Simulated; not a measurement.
# ReBr2 (1T sheet): Hubbard U and Hund's J by constrained RPA

How strongly is the local Coulomb interaction screened in ReBr2 (1T sheet)?

Method: non-magnetic PBEsol, then constrained RPA, plane waves, PAW.

## (1) The structure

The cell holds 3 atoms: 1 Re and 2 Br. Cell: a = 3.776 Å, b = 3.776 Å, c = 30.253 Å, α = 90.0°, β = 90.0°, γ = 120.0°. Vacuum lies along c.

The structure was relaxed with PBEsol. The structure was generated from a model, not taken from a measurement. The runs that relaxed it are not among those shown. The program's search for lower electronic states was switched off, so nothing shows that the state found is the lowest. Spin-orbit coupling is left out unless a step names it. The default PAW set here is soft_2. Its files were made with PBE. The Coulomb interaction is cut off across the vacuum.

## (2) PBEsol bands and orbital weights

This step: DFT, PBEsol, plane waves, PAW.

input.yaml reads:

```yaml
crystal:
  lattice:
    - [0.0, 2.67022749, 2.67022749]
    - [2.67022749, -2.67022749, 0.0]
    - [17.46662, 17.46662, -17.46662]
  atoms:
    - { symbol: Re, position: [0.0, 0.0, 0.3177617107] }
    - { symbol: Br, position: [0.3333333333, 0.6666666667, 0.3603084514] }
    - { symbol: Br, position: [0.6666666667, 0.3333333333, 0.27521497] }
  periodic: [true, true, false]
kpoints:
  mp_grid: { grid: [6, 6, 1] }
  band_path:
    path:
      - [0.0, 0.0, 0.0]
      - [0.5, 0.0, 0.0]
      - [0.33333333, 0.33333333, 0.0]
      - [0.0, 0.0, 0.0]
    npoints: 10
hamiltonian:
  xc: pbesol
scf:
  occupations: { method: gaussian, width: 0.08 }
  n_extra_bands: 19
  max_iter: 150
  lower_state_search: "off"
output:
  eigenvalues: true
  forces: true
  stress: true
  fatbands: true
  write_density: true
  write_potential: true
  elf: true
  volumetric_format: npy
```

Run with:

```sh
> dft run input.yaml --threads 4 --pin off --max-ram 14745MiB --backend cpu --events-out ev --progress --plain --runs-dir out
```

Numbers of over 12 decimals in the logs are rounded to 6 here.

The log of the run:

```text
scf.n_extra_bands = 19 over 15 filled bands (N_el = 29.0): the run solves 34 bands
Engine: dft, aarch64-unknown-linux-gnu
Pseudopotentials: kind: paw
Pseudopotential: Re, paw, valence charge 15, recommended cutoff 420 eV (normal), Re.paw
Pseudopotential: Br, paw, valence charge 7, recommended cutoff 420 eV (normal), Br.paw
Functional definition: PBEsol
  exchange = pbesol_x
  correlation = pbesol_c
Crystal: 3 atoms, lattice volume = 373.617 Å³
Basis set: ecut = 420 eV, 7325 PW (Γ), exchange–correlation on 54×54×432 points (8 copies of the dense FFT grid, shifted against one another)
Bands: 34, of which v1, the nominal top of the filled ones, is band 15 counted from 1 (14 counted from 0)
Symmetry: 12 space group operations
Space group: P-3m1 (ITA 164), of the structure as read, at distance tolerance 7.2e-5 Å
k-points: 7 of 36
Non-local potential: Re, projectors of the file, l = 0: 3, l = 1: 2, l = 2: 2, l = 3: 1
Non-local potential: Br, projectors of the file, l = 0: 2, l = 1: 2, l = 2: 2
PAW form: soft (Blöchl's): semilocal exchange-correlation on the pseudo side does not see the compensation charge
PAW frozen core: Re, regenerated for the run's functional, and the local potential with it (the file was generated under x = pbe(κ = 0.804, μ = 0.219515), c = pbe(β = 0.066725))
PAW frozen core: Br, regenerated for the run's functional, and the local potential with it (the file was generated under x = pbe(κ = 0.804, μ = 0.219515), c = pbe(β = 0.066725))
PAW one-centre angular grid: Re, 590 points (default); XC on 64 Gauss nodes
PAW one-centre angular grid: Br, 110 points (default); XC on 64 Gauss nodes
Initial density: superposition of atomic densities (neutral atoms: chi_scale 0, normalization atom), corrected by the library's trained network
Initial wavefunctions: pseudopotential atomic-orbital guess
Functional: x = pbesol(κ = 0.804, μ = 0.123457), c = pbesol(β = 0.046)
SCF iter   1: F=—  HF=-16208.580727 eV  |F-HF|=—  |Δ(HF+E_count)|=         —  Δρ=8.05e-3  dr2=1.71e-1  ethr=1.77e-3  ⟨swp⟩=11.9  Hψ=2012  notcnv=0  defer=53
preconditioner: auto → LDOS  [insulator: Δε(μ)=0.149 eV  Ē_g=13.361 eV  σ=0.080 eV  W_gap=0.80  n_scr=16 (ndim 8)  ℏωp=8.8 eV  f_vac=0.788  D(μ)=2.14/eV (n_scr^D=8)  ε∞_Penn≈1.4  β→1.0]
SCF iter   2: F=—  HF=-16208.641297 eV  |F-HF|=—  |Δ(HF+E_count)|=   6.06e-2  Δρ=1.26e-2  dr2=4.72e-1  ethr=5.88e-4  ⟨swp⟩=2.9  Hψ=493  notcnv=0  defer=81  recentre
SCF iter   3: F=—  HF=-16208.539611 eV  |F-HF|=—  |Δ(HF+E_count)|=   1.02e-1  Δρ=1.48e-3  dr2=6.71e-3  ethr=5.88e-4  ⟨swp⟩=3.1  Hψ=378  notcnv=0  defer=81
SCF iter   4: F=—  HF=-16208.538485 eV  |F-HF|=—  |Δ(HF+E_count)|=   1.13e-3  Δρ=3.85e-4  dr2=1.45e-3  ethr=2.31e-5  ⟨swp⟩=3.9  Hψ=457  notcnv=0  defer=81
SCF iter   5: F=—  HF=-16208.538364 eV  |F-HF|=—  |Δ(HF+E_count)|=   1.21e-4  Δρ=3.01e-4  dr2=4.10e-4  ethr=4.99e-6  ⟨swp⟩=2.7  Hψ=260  notcnv=0  defer=81
SCF iter   6: F=—  HF=-16208.538319 eV  |F-HF|=—  |Δ(HF+E_count)|=   4.57e-5  Δρ=9.40e-5  dr2=7.12e-5  ethr=1.41e-6  ⟨swp⟩=1.3  Hψ=161  notcnv=0  defer=81
SCF iter   7: F=—  HF=-16208.538425 eV  |F-HF|=—  |Δ(HF+E_count)|=   1.07e-4  Δρ=1.52e-5  dr2=8.08e-7  ethr=2.46e-7  ⟨swp⟩=2.9  Hψ=330  notcnv=0  defer=81
SCF iter   8: F=-16208.538426 eV  HF=-16208.538426 eV  |F-HF|=8.51e-8  |Δ(HF+E_count)|=   5.71e-7  Δρ=5.72e-6  dr2=5.09e-8  ethr=3.45e-10  ⟨swp⟩=29.0  Hψ=3334  notcnv=0
SCF 1 converged in 8 iterations: F = -16208.538426 eV  dr2 = 5.09e-8
  greatest PAW one-centre occupation: 0.999 electrons in one spin orbital (limit 2), on the Re atom at site 0 (counted from 0), in its partial waves of l = 0
NSCF: frozen V_eff on 31 k-points
WARN: The input density's exchange-correlation potential varies sharply where the density is thin. Do not read a vacuum level from v_tot or v_xc, or from such a field of the output density. On a cell that repeats whose density bears no net charge and no dipole along the vacuum's axis use v_es (v_loc + v_h of the components); under efield.dipole_correction with no amplitude use v_es + v_field, which holds any external [...]
SCF converged after 8 iterations
Free energy (F): -16208.538426 eV
Harris-Foulkes:  -16208.538426 eV  (|F-HF|=8.51e-8)
Internal energy: -16208.519906 eV  (E = F + TS)
E sigma→0 (E₀):  -16208.529166 eV
Entropy (-TS):   -0.018520 eV (-6.173 meV/atom)
Fermi energy:    -3.885977 eV
--- Per-component energies (eV) ---
  E_band       = -660.797419
  E_kinetic    = 809.339955
  E_local      = -40965.734318  (includes V_loc(G=0)·N_el)
  E_nonlocal   = 196.481013
  E_hartree    = 19989.051658
  E_xc         = -921.914728
  E_vxc        = -509.119122  (∫ρ·V_xc dr)
  E_paw        = -12938.317456  (= ΣΔE_a)
  E_vpaw       = -169.878777  (= ΣTr[D̂ρ^β])
  E_aug_tail   = -0.000076  (compensation charges beyond the density's cutoff)
  E_ewald      = 17622.156244
  E_core_change = 0.417802  (= ΣΔE_core)
  E_smearing   = -0.018520  (= −TS)
  E_closure    = -0.000000  (closes the sum)
  Σ components = -16208.538426   (vs F -16208.538426, Δ=0.00e0)
--- Forces (eV/Å), atoms counted from 1 ---
  atom   1  Re     0.00000000     0.00000000     0.00000000
  atom   2  Br    -0.00696295    -0.00696295     0.00696295
  atom   3  Br     0.00696295     0.00696295    -0.00696295
  max |Σ_I F_I| component: 6.94e-18 eV/Å
--- 2D stress c σ (N/m, compression-positive) ---
        0.035184      -0.017592       0.017592
       -0.017592       0.035184       0.017592
        0.017592       0.017592       0.035184
  P = ½ c Tr σ = 0.0528 N/m
--- Band table (eV; the first three rows and the last of 7) ---
  k-point 0: bands = [... 11 lower, -7.5544, -5.1352, -5.1352, -4.3475, -1.4524 (-1.4524°), -1.4524 (-1.4524°), -1.4246 (-1.4246°), -0.4509 (-0.4514°), ... 15 higher]
  k-point 1: bands = [... 11 lower, -7.5518, -5.0769, -4.5621, -3.8773, -2.4402, -1.7107, -0.6418 (-0.6418°), 0.0488 (0.0447°), ... 15 higher]
  k-point 2: bands = [... 11 lower, -7.8878, -5.2345, -4.0502, -3.8103, -2.1442, -1.6823, -0.1649 (-0.1649°), 0.8235 (0.8234°), ... 15 higher]
  k-point 6: bands = [... 11 lower, -8.9255, -4.8142, -3.8560, -3.8560, -1.9475, -1.9475, 1.1327, 2.6068, ... 15 higher]
  ° read free of the cell's end (the report's vacuum.weakly_bound_levels)
  °? not known for the slab's own: over its row's bound_up_to_ev there, or no deeper under its free states than its continued_xc_part_ev in size
```

It took 6.5 s on 4 threads of Arm Neoverse V2, shared host; peak memory 0.67 GiB.

Reading the cycles: dr2 is the Hartree energy of the density residual (eV), the measure of convergence; HF is the Harris–Foulkes estimate of the energy, which meets the free energy F at convergence.

Electronic bands along the path, in eV, zero at the Fermi level:

| point | band 12 | band 13 | band 14 | band 15 | band 16 | band 17 | band 18 | band 19 |
| --- | --- | --- | --- | --- | --- | --- | --- | --- |
| Γ | -3.67 | -1.25 | -1.25 | -0.46 | 2.43 | 2.43 | 2.46 | 3.44 |
| halfway | -3.70 | -1.27 | -0.33 | 0.16 | 1.36 | 2.10 | 3.89 | 4.19 |
| M | -4.52 | -1.42 | -0.29 | -0.13 | 2.45 | 2.57 | 3.87 | 4.16 |
| halfway | -4.63 | -0.98 | -0.23 | -0.09 | 1.95 | 2.38 | 4.37 | 5.18 |
| K | -5.04 | -0.93 | 0.03 | 0.03 | 1.94 | 1.94 | 5.02 | 6.49 |
| halfway | -3.75 | -0.86 | -0.47 | 0.13 | 1.57 | 1.65 | 4.42 | 4.60 |
| Γ | -3.67 | -1.25 | -1.25 | -0.46 | 2.43 | 2.43 | 2.46 | 3.44 |

Of the projections kept (Re 5d, Br 4p), the largest for each band there; the rest of the weight can lie on other orbitals:

| point | band 12 | band 13 | band 14 | band 15 | band 16 | band 17 | band 18 | band 19 |
| --- | --- | --- | --- | --- | --- | --- | --- | --- |
| Γ | Br 4p 0.99 | Re 5d 0.97 | Re 5d 0.97 | Re 5d 0.70 | Re 5d 0.56 | Re 5d 0.56 | Br 4p 0.12 | - |
| M | Br 4p 0.98 | Re 5d 0.80 | Re 5d 0.91 | Re 5d 0.99 | Re 5d 0.61 | Re 5d 0.64 | Br 4p 0.20 | Br 4p 0.01 |
| K | Br 4p 0.98 | Re 5d 0.96 | Re 5d 0.84 | Re 5d 0.84 | Re 5d 0.62 | Re 5d 0.62 | Br 4p 0.23 | Re 5d 0.03 |
| Γ | Br 4p 0.99 | Re 5d 0.97 | Re 5d 0.97 | Re 5d 0.70 | Re 5d 0.56 | Re 5d 0.56 | Br 4p 0.12 | - |

Valence density in the ca plane at fractional y = 0.000, with atoms of Re within 0.2 Å of it. It is the smooth field of the valence electrons, not physical close to the nuclei.

Ten steps, logarithmic in the rise over the least value, from '0' (0.0 e/Å³) to '9' (6.7 e/Å³), each cell a mean:
```
00000000000000000001257999642100000000000000
00000000000000000011245787532100000000000000
00000000000000000012334454432210000000000000
00000000000000000123333333333210000000000000
00000000000000000123443223343310000000000000
00000000000000000123333323343210000000000000
00000000000000000012333443333210000000000000
00000000000000000012235676432110000000000000
00000000000000000001247998632100000000000000
00000000000000000001258999742100000000000000
```
Columns run along c (16.0 Å, from fractional 0.03 to 0.56 of the cell), rows up along a (3.8 Å). Atoms in or near the plane, at fractional coordinates: Re at (0.32, 0.00).

ELF in the ca plane at fractional y = 0.000, with atoms of Re within 0.2 Å of it. It is the smooth field of the valence electrons, not physical close to the nuclei.

Values, 6 rows by 16 columns, each cell a mean:
```
0.00 0.00 0.00 0.00 0.00 0.00 0.05 0.25 0.59 0.50 0.19 0.02 0.00 0.00 0.00 0.00
0.00 0.00 0.00 0.00 0.00 0.02 0.19 0.39 0.30 0.31 0.37 0.12 0.01 0.00 0.00 0.00
0.00 0.00 0.00 0.00 0.00 0.08 0.46 0.65 0.28 0.42 0.65 0.32 0.03 0.00 0.00 0.00
0.00 0.00 0.00 0.00 0.00 0.06 0.40 0.60 0.27 0.39 0.59 0.27 0.02 0.00 0.00 0.00
0.00 0.00 0.00 0.00 0.00 0.01 0.12 0.30 0.39 0.33 0.27 0.07 0.00 0.00 0.00 0.00
0.00 0.00 0.00 0.00 0.00 0.00 0.05 0.28 0.59 0.55 0.20 0.02 0.00 0.00 0.00 0.00
```
Columns run along c (16.0 Å, from fractional 0.03 to 0.56 of the cell), rows up along a (3.8 Å). Atoms in or near the plane, at fractional coordinates: Re at (0.32, 0.00).

## (3) Constrained RPA: Re t2g, bands v3 to v1, 6×6×1 mesh, medium accuracy

Constrained RPA screens the interaction with every transition except those inside the target bands, which a later many-body model would treat itself.

This step: constrained RPA on PBEsol, plane waves, PAW.

input.yaml, the sections that differ from step 2:

```yaml
kpoints:
  mp_grid: { grid: [6, 6, 1] }
output:
  crpa:
    kmesh: [6, 6, 1]
    target_bands: [v3, v1]
    projections: [{ species: Re, l: d, shell: 5, orbitals: [dxz, dyz, dxy] }]
  local_orbitals:
    kmesh: [12, 12, 1]
    orbitals: [{ species: Re, l: d, shell: 5, orbitals: [dxz, dyz, dxy] }]
    window: { bands: [v3, v1] }
    seedname: lo
# crystal, hamiltonian, scf: as in step 2
```

The log of the run:

```text
[...]
Crystal: 3 atoms, lattice volume = 373.617 Å³
Basis set: ecut = 420 eV, 7325 PW (Γ)
Bands: 34, of which v1, the nominal top of the filled ones, is band 15 counted from 1 (14 counted from 0)
Symmetry: 12 space group operations
[...]
k-points: 7 of 36
[...]
SCF iter   1: F=—  HF=-16208.580998 eV  |F-HF|=—  |Δ(HF+E_count)|=         —  Δρ=8.05e-3  dr2=1.71e-1  ethr=1.77e-3  ⟨swp⟩=12.0  Hψ=2052  notcnv=0  defer=53
[...]
SCF iter   8: F=-16208.538706 eV  HF=-16208.538706 eV  |F-HF|=4.69e-8  |Δ(HF+E_count)|=   5.70e-7  Δρ=5.33e-6  dr2=5.01e-8  ethr=3.45e-10  ⟨swp⟩=17.6  Hψ=2327  notcnv=0
SCF 1 converged in 8 iterations: F = -16208.538706 eV  dr2 = 5.01e-8
[...]
NSCF: frozen V_eff on 22 k-points
[...]
cRPA screening: q 1/36
cRPA screening: q 2/36
cRPA screening: q 8/36 (q-point 3)
cRPA screening: q 14/36 (q-point 4)
cRPA screening: q 17/36 (q-point 8)
cRPA screening: q 23/36 (q-point 9)
cRPA screening: q 35/36 (q-point 15)
SCF converged after 8 iterations
Free energy (F): -16208.538706 eV
[...]
Internal energy: -16208.520186 eV  (E = F + TS)
E sigma→0 (E₀):  -16208.529446 eV
Entropy (-TS):   -0.018521 eV (-6.174 meV/atom)
Fermi energy:    -3.886045 eV
[...]
--- Band table (eV; the first three rows and the last of 7) ---
  k-point 0: bands = [... 11 lower, -7.5544, -5.1353, -5.1353, -4.3475, -1.4524, -1.4524, -1.4251, -0.4521, ... 15 higher]
  k-point 1: bands = [... 11 lower, -7.5519, -5.0770, -4.5621, -3.8773, -2.4403, -1.7107, -0.6426, 0.0424, ... 15 higher]
  k-point 2: bands = [... 11 lower, -7.8879, -5.2346, -4.0503, -3.8103, -2.1443, -1.6823, -0.1652, 0.8226, ... 15 higher]
  k-point 6: bands = [... 11 lower, -8.9256, -4.8142, -3.8560, -3.8560, -1.9476, -1.9476, 1.1325, 2.6067, ... 15 higher]
  the weakly bound empty levels are not read free of the cell's end (no_gap_told)
--- cRPA (band scheme, projected local orbitals): target bands 13..15 (1-based), 3 Wannier function(s), 6×6×1 mesh, 30 bands' worth read of 35 solved, ecut_chi 136.0 eV, v(q+G=0) probe_charge, pair densities all_electron ---
  χ-basis size per q: N_G = 1322..1401
  window electrons = 5.0000, filled by tetrahedron_uncorrected; constrained ε̄⁻¹(q = 0, 0) head = 0.614958; min gauge Gram eig = 0.7027
  Kanamori averages over each shell's own Wannier functions (sites counted from 0, functions from 1):
    Site 0, 5D, 3 of 5 d orbitals (Wannier functions 1, 2, 3; wannier90's mr 2, 3, 5):
      screened: U = 2.8244 eV, U' = 2.2494 eV, J = 0.2593 eV
      screened, to within: U = 6.9e-3 eV, U' = 6.9e-3 eV, J = 5.0e-4 eV
      bare: V = 10.5751 eV, V' = 9.7232 eV, J = 0.3921 eV
  Hermiticity witness max|P − P†| over intra, direct and exchange elements: 7.11e-15 eV (screened), 2.30e-17 eV (bare)
  Reality witness max|Im| over intra, direct and exchange elements: 7.60e-17 eV (screened), 2.52e-17 eV (bare)
```

Wall time 1.8 min (4 threads); peak memory 1.8 GiB.

Numbers from this step:

* U: 2.824 eV
* U prime (inter-orbital): 2.249 eV
* J: 0.2593 eV
* bare V: 10.58 eV
* bare J: 0.3921 eV
* stated bound on U: 0.006862 eV
* U over bare V: 0.2671
* electrons in the window: 5.000
* head of the constrained inverse dielectric matrix: 0.6150
* least eigenvalue of the projection's overlap: 0.7027
* target functions: 3
* bands in the sums: 30
* r.m.s. miss of the model bands: 3.54e-4 eV
* width of the target bands: 1.589 eV
* weight of the projected orbitals in the window: 0.8656

On the Re t2g shell, screening brings the on-site interaction from 10.6 eV down to U = 2.82 eV.

Kanamori averages over each shell's functions. Crpa shells, by row:

| site | element | shell | orbitals | U (eV) | U' (eV) | J (eV) | bare V (eV) | bare V' (eV) | bare J (eV) | bound on U (eV) |
| --- | --- | --- | --- | --- | --- | --- | --- | --- | --- | --- |
| 1 | Re | 5D | 3 | 2.824 | 2.249 | 0.2593 | 10.58 | 9.723 | 0.3921 | 0.006862 |

Density-density elements U_iijj, eV. U matrix, by row:

| orbital | Re1 dxz | Re1 dyz | Re1 dxy |
| --- | --- | --- | --- |
| Re1 dxz | 2.824 | 2.249 | 2.249 |
| Re1 dyz | 2.249 | 2.824 | 2.249 |
| Re1 dxy | 2.249 | 2.249 | 2.824 |

Exchange elements U_ijji, eV. J matrix, by row:

| orbital | Re1 dxz | Re1 dyz | Re1 dxy |
| --- | --- | --- | --- |
| Re1 dxz | - | 0.259 | 0.259 |
| Re1 dyz | 0.259 | - | 0.259 |
| Re1 dxy | 0.259 | 0.259 | - |

Projected local orbitals of the target window. The electronic bands at the labelled points (eV, zero at the Fermi level; # counts the bands kept):

| point | #1 | #2 | #3 |
| --- | --- | --- | --- |
| Γ | -1.25 | -1.25 | -0.46 |
| halfway | -1.27 | -0.33 | 0.16 |
| M | -1.42 | -0.29 | -0.13 |
| halfway | -0.98 | -0.23 | -0.09 |
| K | -0.93 | 0.03 | 0.03 |
| halfway | -0.86 | -0.47 | 0.13 |
| Γ | -1.25 | -1.25 | -0.46 |

The same for Kohn-Sham, solved directly:

| point | #1 | #2 | #3 |
| --- | --- | --- | --- |
| Γ | -1.25 | -1.25 | -0.46 |
| M | -1.42 | -0.29 | -0.13 |
| K | -0.93 | 0.03 | 0.03 |
| Γ | -1.25 | -1.25 | -0.46 |

The first set of electronic bands as a text plot (rows in eV):

```
    0.1 |         ****                              *****
    0.1 |       **                                       **
    0.0 |             **             ********
   -0.1 |     **                   ***     ****   **
   -0.1 |             *************            ***
   -0.2 |           **              *        *****         **
   -0.3 |   **            **********
   -0.3 |         **                              **
   -0.4 | **                                                 ***
   -0.5 |*                                          **          *
   -0.5 |       **
   -0.6 |
   -0.7 |                                             ***
   -0.7 |     **                               ***
   -0.8 |                                    **   **
   -0.9 |                                           **   **
   -0.9 |                           *********         ***
   -1.0 |   **                     *                     **
   -1.1 |                         *                        **
   -1.1 |
   -1.2 | ********              **                           ***
   -1.3 |*        **                                            *
   -1.3 |           **         *
   -1.4 |             *********
         Γ                   M           K                      Γ
```

Onsite levels, by row:

| orbital | level less Fermi level (eV) |
| --- | --- |
| Re1 dxz | -0.4828 |
| Re1 dyz | -0.4828 |
| Re1 dxy | -0.4828 |

Largest distinct elements between sites. Hoppings, by row:

| from | to | cell | distance (Å) | t (eV) |
| --- | --- | --- | --- | --- |
| Re1 dyz | Re1 dyz | 1 0 0 | 3.776 | -0.2436 |
| Re1 dxy | Re1 dxy | 0 2 0 | 7.553 | -0.1144 |
| Re1 dyz | Re1 dxy | 1 1 0 | 3.776 | -0.0916 |
| Re1 dxz | Re1 dxz | 1 0 0 | 3.776 | 0.0687 |
| Re1 dxy | Re1 dxz | 1 2 0 | 6.541 | 0.063 |
| Re1 dxy | Re1 dxz | 0 -1 0 | 3.776 | -0.0453 |
| Re1 dyz | Re1 dxz | 2 0 0 | 7.553 | 0.0098 |
| Re1 dxy | Re1 dxy | -1 -2 0 | 6.541 | -0.0072 |
| Re1 dxy | Re1 dxy | 0 3 0 | 11.33 | -0.0061 |
| Re1 dxy | Re1 dyz | -2 -2 0 | 7.553 | 0.0054 |
| Re1 dyz | Re1 dyz | -3 -1 0 | 9.991 | -0.005 |
| Re1 dxz | Re1 dxz | -4 -4 0 | 15.11 | -0.0046 |

(Part 1 of 2 ends here.)

[Paths, hosts, dates, memory and timing lines, banners, echoed tables and standing remarks are left out of the program output.]

[Logs are printed without paths, hosts, clocks, repeated set-up lines and the standing remarks that a program may print on its own settings, such as how far it seeks lower states.]

[Runs of the session that timed out or met a known fault of the program may be left out.]

[Hosts, paths, dates, database ids (printed as entryN), source tags and the programs' standing remarks are cut or masked in the printed files.]
